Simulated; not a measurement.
# One crystal, many levels of theory: MoS2/WS2 (heterobilayer)

Which level of theory is worth its cost for the gap of MoS2/WS2 (heterobilayer)?

Program: an electronic-structure code. Level of theory: density functionals, hybrids and G0W0, plane waves, PAW. Results are calculated unless marked as measured.

## (1) The structure

The cell holds 6 atoms: 1 Mo, 4 S and 1 W. Cell: a = 3.116 Å, b = 3.116 Å, c = 41.200 Å, α = 90.0°, β = 90.0°, γ = 120.0°. Regions: layer 1 (MoS2), 3 atoms (1 Mo and 2 S); layer 2 (WS2), 3 atoms (1 W and 2 S). Vacuum lies along c.

The structure was relaxed with PBEsol-D3(BJ). The runs that relaxed it are not among those shown. Spin-orbit coupling is left out unless a step names it. The default PAW set here is soft_2. Its files were made with PBE. The Coulomb interaction is cut off across the vacuum.

## (2) PBEsol on the 9×9×1 mesh

Levels along a band path, at the cheap level, show where the edges lie and whether the meshes to come will hold them.

This step: DFT, PBEsol, plane waves, PAW.

File input.yaml:

```yaml
crystal:
  lattice:
    - [3.1162077438, 0.0, 0.0]
    - [-1.5581038719, 2.6987150696, 0.0]
    - [0.0, 0.0, 41.2]
  atoms:
    - { symbol: Mo, position: [0.3333333333, 0.6666666667, 0.428487749] }
    - { symbol: S, position: [0.6666666667, 0.3333333333, 0.4664047126] }
    - { symbol: S, position: [0.6666666667, 0.3333333333, 0.3905527484] }
    - { symbol: W, position: [0.6666666667, 0.3333333333, 0.5712390979] }
    - { symbol: S, position: [0.3333333333, 0.6666666667, 0.6094472516] }
    - { symbol: S, position: [0.3333333333, 0.6666666667, 0.5330444421] }
  periodic: [true, true, false]
kpoints:
  mp_grid: { grid: [9, 9, 1] }
  band_path:
    path:
      - [0, 0, 0]
      - [0.5, 0, 0]
      - [0.3333333333333, 0.3333333333333, 0]
      - [0, 0, 0]
    npoints: 10
hamiltonian:
  xc: pbesol
scf:
  occupations: { method: fermi_dirac, width: 0.02 }
  n_extra_bands: 6
output:
  eigenvalues: true
  write_density: true
  write_potential: true
  elf: true
  volumetric_format: npy
```

Started as:

```console
$ dft run input.yaml --threads 3 --pin off --max-ram 92160MiB --backend cuda --events-out ev --progress --plain --runs-dir out --devices 1 --max-vram 13GiB  # rebuilt from the run's record
```

Numbers of over 12 decimals in the logs are rounded to 6 here.

What it wrote:

```text
scf.n_extra_bands = 6 over 26 filled bands (N_el = 52.0): the run solves 32 bands
GPUs: using 1 of 1 available (devices: 1).
Engine: dft, x86_64-unknown-linux-gnu
Pseudopotentials: kind: paw
Pseudopotential: Mo, paw, valence charge 14, recommended cutoff 420 eV (normal), Mo.paw
Pseudopotential: S, paw, valence charge 6, recommended cutoff 420 eV (normal), S.paw
Pseudopotential: W, paw, valence charge 14, recommended cutoff 420 eV (normal), W.paw
Functional definition: PBEsol
  exchange = pbesol_x
  correlation = pbesol_c
device memory: the entry about to start is reckoned to put 3.0 GiB on a device that reports 42.1 GiB free (of which the cap on the GPU budget leaves the run 13.0 GiB)
GPU FFT provider: cuFFT
GPU libraries: cuBLAS 13.8.2, cuFFT 12.4.0, cuSOLVER 12.3.4
Crystal: 6 atoms, lattice volume = 346.482 Å³
Basis set: ecut = 420 eV, 6725 PW (Γ)
Bands: 32, of which v1, the nominal top of the filled ones, is band 26 counted from 1 (25 counted from 0)
Symmetry: 6 space group operations
Space group: P3m1 (ITA 156), of the structure as read, at distance tolerance 7.0e-5 Å
k-points: 12 of 81 (time reversal used)
Non-local potential: Mo, projectors of the file, l = 0: 3, l = 1: 2, l = 2: 2, l = 3: 1
Non-local potential: S, projectors of the file, l = 0: 2, l = 1: 2, l = 2: 2
Non-local potential: W, projectors of the file, l = 0: 3, l = 1: 2, l = 2: 2, l = 3: 1
PAW form: soft (Blöchl's): semilocal exchange-correlation on the pseudo side does not see the compensation charge
PAW frozen core: Mo, regenerated for the run's functional, and the local potential with it (the file was generated under x = pbe(κ = 0.804, μ = 0.219515), c = pbe(β = 0.066725))
PAW frozen core: S, regenerated for the run's functional, and the local potential with it (the file was generated under x = pbe(κ = 0.804, μ = 0.219515), c = pbe(β = 0.066725))
PAW frozen core: W, regenerated for the run's functional, and the local potential with it (the file was generated under x = pbe(κ = 0.804, μ = 0.219515), c = pbe(β = 0.066725))
PAW one-centre angular grid: Mo, 590 points (default); XC on 64 Gauss nodes
PAW one-centre angular grid: S, 110 points (default); XC on 64 Gauss nodes
PAW one-centre angular grid: W, 590 points (default); XC on 64 Gauss nodes
Initial density: superposition of atomic densities (neutral atoms: chi_scale 0, normalization atom), corrected by the library's trained network
Initial wavefunctions: pseudopotential atomic-orbital guess
GPU buffer pool allocated for 165888 grid points (all kernels)
GPU transforms: local potential and band sums: pruned to the plane-wave sphere, on 24×24×288
Functional: x = pbesol(κ = 0.804, μ = 0.123457), c = pbesol(β = 0.046)
SCF iter   1: F=—  HF=-18699.179185 eV  |F-HF|=—  |Δ(HF+E_count)|=         —  Δρ=4.48e-3  dr2=1.42e-1  ethr=1.77e-3  ⟨swp⟩=16.7  Hψ=3226  notcnv=0
preconditioner: auto → Resta (q_TF=auto, 1.989 Å⁻¹)  ε∞=3.1  [insulator: Δε(μ)=1.159 eV  Ē_g=8.224 eV  σ=0.020 eV  W_gap=1.00  n_scr=26 (ndim 8)  ℏωp=12.0 eV  f_vac=0.692  D(μ)=0.00/eV (n_scr^D=0)  ε∞_Penn≈3.1  vacuum switching on, ρ_ref=4.9e-3 e/Å³]
SCF iter   2: F=—  HF=-18699.178178 eV  |F-HF|=—  |Δ(HF+E_count)|=   1.01e-3  Δρ=2.67e-3  dr2=8.09e-2  ethr=2.72e-4  ⟨swp⟩=4.8  Hψ=1033  notcnv=0  defer=24
SCF iter   3: F=—  HF=-18699.170114 eV  |F-HF|=—  |Δ(HF+E_count)|=   8.06e-3  Δρ=1.44e-3  dr2=4.42e-3  ethr=1.56e-4  ⟨swp⟩=3.8  Hψ=639  notcnv=0  defer=24
SCF iter   4: F=—  HF=-18699.172637 eV  |F-HF|=—  |Δ(HF+E_count)|=   2.52e-3  Δρ=7.28e-4  dr2=3.14e-3  ethr=8.49e-6  ⟨swp⟩=3.8  Hψ=911  notcnv=0  defer=24
SCF iter   5: F=—  HF=-18699.172854 eV  |F-HF|=—  |Δ(HF+E_count)|=   2.17e-4  Δρ=1.92e-4  dr2=3.40e-4  ethr=6.04e-6  ⟨swp⟩=2.5  Hψ=690  notcnv=0  defer=24
SCF iter   6: F=—  HF=-18699.172907 eV  |F-HF|=—  |Δ(HF+E_count)|=   5.26e-5  Δρ=9.36e-5  dr2=1.27e-4  ethr=6.53e-7  ⟨swp⟩=3.0  Hψ=709  notcnv=0  defer=24
SCF iter   7: F=—  HF=-18699.172878 eV  |F-HF|=—  |Δ(HF+E_count)|=   2.90e-5  Δρ=4.47e-5  dr2=2.36e-5  ethr=2.45e-7  ⟨swp⟩=2.8  Hψ=642  notcnv=0  defer=24
SCF iter   8: F=—  HF=-18699.173140 eV  |F-HF|=—  |Δ(HF+E_count)|=   2.63e-4  Δρ=2.28e-5  dr2=3.87e-6  ethr=4.55e-8  ⟨swp⟩=2.8  Hψ=679  notcnv=0  defer=24
SCF iter   9: F=—  HF=-18699.173140 eV  |F-HF|=—  |Δ(HF+E_count)|=   3.55e-8  Δρ=1.10e-5  dr2=7.96e-7  ethr=7.45e-9  ⟨swp⟩=3.4  Hψ=762  notcnv=0  defer=24
SCF iter  10: F=-18699.173140 eV  HF=-18699.173140 eV  |F-HF|=1.86e-8  |Δ(HF+E_count)|=   1.73e-7  Δρ=3.81e-6  dr2=8.95e-8  ethr=1.92e-10  ⟨swp⟩=12.1  Hψ=1991  notcnv=0
SCF 1 converged in 10 iterations: F = -18699.173140 eV  dr2 = 8.95e-8
[...]
device memory: the entry about to start is reckoned to put 3.9 GiB on a device that reports 42.0 GiB free (of which the cap on the GPU budget leaves the run 13.0 GiB)
NSCF: frozen V_eff on 31 k-points
WARN: The output density's exchange-correlation potential varies sharply where the density is thin. Do not read a vacuum level from v_tot or v_xc, or from such a field of the output density. On a cell that repeats whose density bears no net charge and no dipole along the vacuum's axis use v_es (v_loc + v_h of the components); under efield.dipole_correction with no amplitude use v_es + v_field, which holds any externa [...]
SCF converged after 10 iterations
Free energy (F): -18699.173140 eV
Harris-Foulkes:  -18699.173140 eV  (|F-HF|=1.86e-8)
Internal energy: -18699.173140 eV  (E = F + TS)
E sigma→0 (E₀):  -18699.173140 eV
Fermi energy:    -4.681164 eV
--- Per-component energies (eV) ---
  E_band       = -1200.540181
  E_kinetic    = 1326.842516
  E_local      = -196623.597868  (includes V_loc(G=0)·N_el)
  E_nonlocal   = 261.962543
  E_hartree    = 97474.066022
  E_xc         = -835.854768
  E_vxc        = -821.483596  (∫ρ·V_xc dr)
  E_paw        = -13916.623576  (= ΣΔE_a)
  E_vpaw       = -292.360593  (= ΣTr[D̂ρ^β])
  E_aug_tail   = -0.000034  (compensation charges beyond the density's cutoff)
  E_ewald      = 93613.353135
  E_core_change = 0.678889  (= ΣΔE_core)
  E_smearing   = -0.000000  (= −TS)
  E_closure    = 0.000000  (closes the sum)
  Σ components = -18699.173140   (vs F -18699.173140, Δ=0.00e0)
--- Band table (eV; the first three rows and the last of 12) ---
  k-point 0: bands = [... 22 lower, -7.2443, -7.2443, -6.2371, -5.2408, -2.9901, -2.9901, -2.7691, -2.7691, ... 2 higher]
  k-point 1: bands = [... 22 lower, -7.2089, -6.8013, -6.2593, -5.5930, -3.1965, -3.1491, -2.9896, -2.9443, ... 2 higher]
  k-point 2: bands = [... 22 lower, -7.4696, -7.0095, -6.6028, -6.4983, -3.7652, -3.3781, -3.2908, -3.0062, ... 2 higher]
  k-point 11: bands = [... 22 lower, -8.0960, -8.0924, -5.9686, -5.7265, -4.0228, -3.6676, -3.2119, -2.2905, ... 2 higher]
```

Elapsed: 13 s, on 1 × NVIDIA H100 80GB HBM3 (shared by 6 runs) with 3 threads of AMD EPYC 7R13 (Zen 3), shared host; peak memory 1 GiB.

This step gave:

```
filled bands                    : 26
gap                             : 1.079 eV
valence top at                  : Γ
conduction bottom at            : k = (0.167, 0.167, 0.000)
least direct gap                : 1.704 eV
cell height                     : 41.2 Å
thickness between outer atoms   : 9.018 Å
ionisation potential (top face) : 5.215 eV
electron affinity (top face)    : 4.135 eV
```

The gap is indirect, with the least direct gap 0.62 eV higher.

## (3) PBEsol+SOC on the 9×9×1 mesh

Spin-orbit coupling can split or shift the edges; a non-collinear run measures by how much.

This step: DFT, PBEsol with spin-orbit coupling, plane waves, PAW.

input.yaml, the sections that differ from step 2:

```yaml
kpoints:
  mp_grid: { grid: [9, 9, 1] }
  band_path:
    path:
      - [0.0, 0.0, 0.0]
      - [0.5, 0.0, 0.0]
      - [0.3333333333, 0.3333333333, 0.0]
      - [0.1666666667, 0.1666666667, 0.0]
    npoints: 1
scf:
  occupations: { method: fermi_dirac, width: 0.02 }
  n_extra_bands: 12
magnetization:
  noncollinear: true
  spin_orbit: true
output:
  eigenvalues: true
# crystal, hamiltonian: as in step 2
```

What it wrote:

```text
[...]
GPUs: using 1 of 1 available (devices: 1).
[...]
non-collinear run that drives no moment, with spin-orbit: no starting moment large enough to seed its density (crystal.atoms[].spin), no starting occupations that ask for one, no magnetisation constraint and no magnetic field, so the semilocal B_xc is pinned to zero
[...]
GPU FFT provider: cuFFT
GPU libraries: cuBLAS 13.8.2, cuFFT 12.4.0, cuSOLVER 12.3.4
Crystal: 6 atoms, lattice volume = 346.482 Å³
Basis set: ecut = 420 eV, 6725 PW (Γ)
Bands: 64, of which v1, the nominal top of the filled ones, is band 52 counted from 1 (51 counted from 0)
Symmetry: 6 space group operations + 6 with time reversal
[...]
k-points: 12 of 81 (time reversal used)
Projection manifold: j_resolved (fully-relativistic pseudo-atomic orbitals)
[...]
GPU buffer pool allocated for 165888 grid points (all kernels)
[...]
site 1: m = (+0.0000, +0.0000, +0.0000) μB, |m| = 0.0000 μB  (R = 0.98 Å)
  site 2: m = (+0.0000, +0.0000, +0.0000) μB, |m| = 0.0000 μB  (R = 0.98 Å)
  site 3: m = (+0.0000, +0.0000, +0.0000) μB, |m| = 0.0000 μB  (R = 0.99 Å)
  site 4: m = (+0.0000, +0.0000, +0.0000) μB, |m| = 0.0000 μB  (R = 0.99 Å)
  site 5: m = (+0.0000, +0.0000, +0.0000) μB, |m| = 0.0000 μB  (R = 0.99 Å)
Free energy (F): -18724.446991 eV
[...]
Internal energy: -18724.446991 eV  (E = F + TS)
E sigma→0 (E₀):  -18724.446991 eV
Fermi energy:    -4.681757 eV
[...]
--- Band table (eV; the first three rows and the last of 12) ---
  k-point 0: bands = [... 48 lower, -6.2140, -6.2140, -5.2277, -5.2277, -3.0297, -3.0297, -2.9540, -2.9540, ... 8 higher]
  k-point 1: bands = [... 48 lower, -6.2457, -6.2389, -5.5853, -5.5779, -3.2190, -3.1956, -3.1554, -3.1434, ... 8 higher]
  k-point 2: bands = [... 48 lower, -6.5948, -6.5913, -6.4824, -6.4779, -3.7847, -3.7616, -3.3934, -3.3765, ... 8 higher]
  k-point 11: bands = [... 48 lower, -6.0212, -5.9985, -5.8155, -5.5355, -4.0249, -4.0235, -3.7334, -3.6725, ... 8 higher]
[key lines of the parts left out:]
SCF converged after 13 iterations
Magnetization: |M| = 0.0000 μB,  M = (+0.0000, +0.0000, +0.0000) μB
```

Run time: 10 s. Hardware: 1 × NVIDIA H100 80GB HBM3 (shared by 6 runs) with 3 threads; peak memory 1.1 GiB.

Numbers from this step:

```
gap                             : 1.038 eV
valence top at                  : Γ
conduction bottom at            : k = (0.167, 0.167, 0.000)
least direct gap                : 1.511 eV
cell height                     : 41.2 Å
thickness between outer atoms   : 9.018 Å
ionisation potential (top face) : 5.201 eV
electron affinity (top face)    : 4.163 eV
```

The gap stands −0.04 eV against PBEsol.

## (4) HSE06 on the 9×9×1 mesh

HSE06 mixes in a quarter of exact exchange at short range. Exchange couples all pairs of k points, which makes a full band path dear, so levels are read on the mesh and at chosen points.

This step: DFT, HSE06, plane waves, PAW.

Edit input.yaml of step 3 so:

```diff
@@ -23,9 +23,6 @@
 hamiltonian:
-  xc: pbesol
+  xc: hse06
 scf:
-  occupations: { method: fermi_dirac, width: 0.02 }
-  n_extra_bands: 12
-magnetization:
-  noncollinear: true
-  spin_orbit: true
+  occupations: { method: fixed }
+  n_extra_bands: 6
 output:
```

What it wrote:

```text
[...]
GPUs: using 1 of 1 available (devices: 1).
[...]
davidson cushion auto → on  (no smearing: the cushion is to keep the highest requested band from converging to the state above it; pin scf.eigensolver.cushion to override)
[...]
GPU FFT provider: cuFFT
GPU libraries: cuBLAS 13.8.2, cuFFT 12.4.0, cuSOLVER 12.3.4
Crystal: 6 atoms, lattice volume = 346.482 Å³
Basis set: ecut = 420 eV, 6725 PW (Γ)
[...]
k-point 0: bands = [... 22 lower, -7.8223, -7.8223, -6.6805, -5.6212, -2.6483, -2.6483, -2.4438, -2.4438, ... 2 higher]
  k-point 1: bands = [... 22 lower, -7.8324, -7.4273, -6.7221, -6.0060, -2.8894, -2.8115, -2.6978, -2.6304, ... 2 higher]
  k-point 2: bands = [... 22 lower, -8.1641, -7.6775, -7.1173, -6.9832, -3.5127, -3.1238, -2.9933, -2.7099, ... 2 higher]
  k-point 11: bands = [... 22 lower, -8.9078, -8.8975, -6.3493, -6.0774, -3.9161, -3.4901, -2.8043, -1.8117, ... 2 higher]
  the weakly bound empty levels are not read free of the cell's end (exact_exchange)
[key lines of the parts left out:]
Free energy (F): -18959.159573 eV
Fermi energy:    -5.621198 eV
```

Elapsed: 54 s, on 1 × NVIDIA H100 80GB HBM3 (shared by 6 runs) with 3 threads; peak memory 1.9 GiB; 71 s of CPU time.

Numbers from this step:

| Quantity | Value |
| --- | --- |
| gap | 1.679 eV |
| valence top at | Γ |
| conduction bottom at | k = (0.167, 0.167, 0.000) |
| least direct gap | 2.161 eV |
| ionisation potential (top face) | 5.600 eV |
| electron affinity (top face) | 3.921 eV |

The gap stands +0.60 eV against PBEsol.

(Part 1 of 2 ends here.)

[Paths, hosts, dates, memory and timing lines, banners, echoed tables and standing remarks are left out of the program output.]

[Logs are printed without paths, hosts, clocks, repeated set-up lines and the standing remarks that a program may print on its own settings, such as how far it seeks lower states.]

[Runs of the session that timed out or met a known fault of the program may be left out.]

[Cells called generated may have been cut or substituted from an entry of the Crystallography Open Database or the Materials Project.]

[Hosts, paths, dates, database ids (printed as entryN), source tags and the programs' standing remarks are cut or masked in the printed files.]
